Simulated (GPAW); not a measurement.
# Ti chain with one C atom in line: current against bias, fitted and tested on a withheld row

System: Ti chain with one C atom in line, 16 Ti and 1 C in the cell. Cell as run: a = 9.000, b = 9.000, c = 37.898 Å, angles 90.0, 90.0, 90.0°, 17 atoms. From the study “A Ti chain with one C atom in line: relaxation, then transmission at several levels”.

Method: GPAW LCAO, PAW setups; relaxation of the junction within the symmetry of its start, lead ends held; GPAW LCAO, PAW setups; Landauer transmission from Green's functions with principal layers (ASE), zero bias (GPAW 26.7.0). Settings shared by all rows: DZP basis, PBE, grid spacing 0.2 Å, smearing width 0.1 eV, energies (-2, 2, 0.025) eV, broadening 0.0001 eV, 1×1×2 SCF mesh, 10 k-points along the leads, period 11.5 Å, temperature 300 K. The leads kept an estimated spacing and the cell its length, so the junction may be under some tension or compression. The geometry comes from the orbital basis, which tends to overbind, and kept the symmetry of the start, so a structure of lower symmetry may lie lower. The run had no spin polarisation, so a magnetic state, which chains and small molecules with open shells often have, wasn't tested. The currents use the zero-bias T(E) throughout, which holds only while the bias is small against the distance to the nearest feature.

Current through one cell, from the zero-bias transmission. not self-consistent under bias; the bias window is split evenly.

Results; the value marked ? is withheld:

| bias (V) | current (μA) |
| --- | --- |
| 0.1 | 19.0 |
| 0.2 | 38.0 |
| 0.5 | 93.8 |
| 1 | ? |
| 1.5 | 260.6 |
| 2 | 325.2 |

What current should the row at bias = 1 V hold? Fit a suitable law to the other rows.

**Law.** With a transmission fixed at zero bias and a window split evenly, the current is odd in the bias: the first term is the conductance and the next ones follow the change of the transmission across the window. In symbols, I = c1 V + c3 V³ + c5 V⁵, with current in μA.

**Fit.** Least squares on 5 rows gives c1 = 189.603, c3 = -7.4456 and c5 = 0.17377.

| bias (V) | computed | fit | computed − fit |
| --- | --- | --- | --- |
| 0.1 | 19.0 | 18.95 | 0.05 |
| 0.2 | 38.0 | 37.86 | 0.14 |
| 0.5 | 93.8 | 93.88 | -0.08 |
| 1.5 | 260.6 | 260.60 | 0.00 |
| 2 | 325.2 | 325.20 | 0.00 |

In this fit the linear term is a conductance of 2.45 G₀ (G₀ = 77.48 μS).

**Prediction.** At bias = 1 V the law predicts 182.33 μA. The computed value is 180.0 μA, 2.33 below the prediction (1.3 % of it). The row lies between fitted rows, so this is an interpolation. The miss is 32 times the rms residual of the fit, 0.07.

Measured cost: 4.6 min on 1 thread of Arm Neoverse V1, shared host (GPAW, transmission, PBE, LCAO, Ti16C, 17 atoms, k-mesh 1×1×2, basis dzp, transverse mesh 1×1).

[Hosts, paths, dates, database ids (printed as entryN), source tags and the programs' standing remarks are cut or masked in the printed files.]
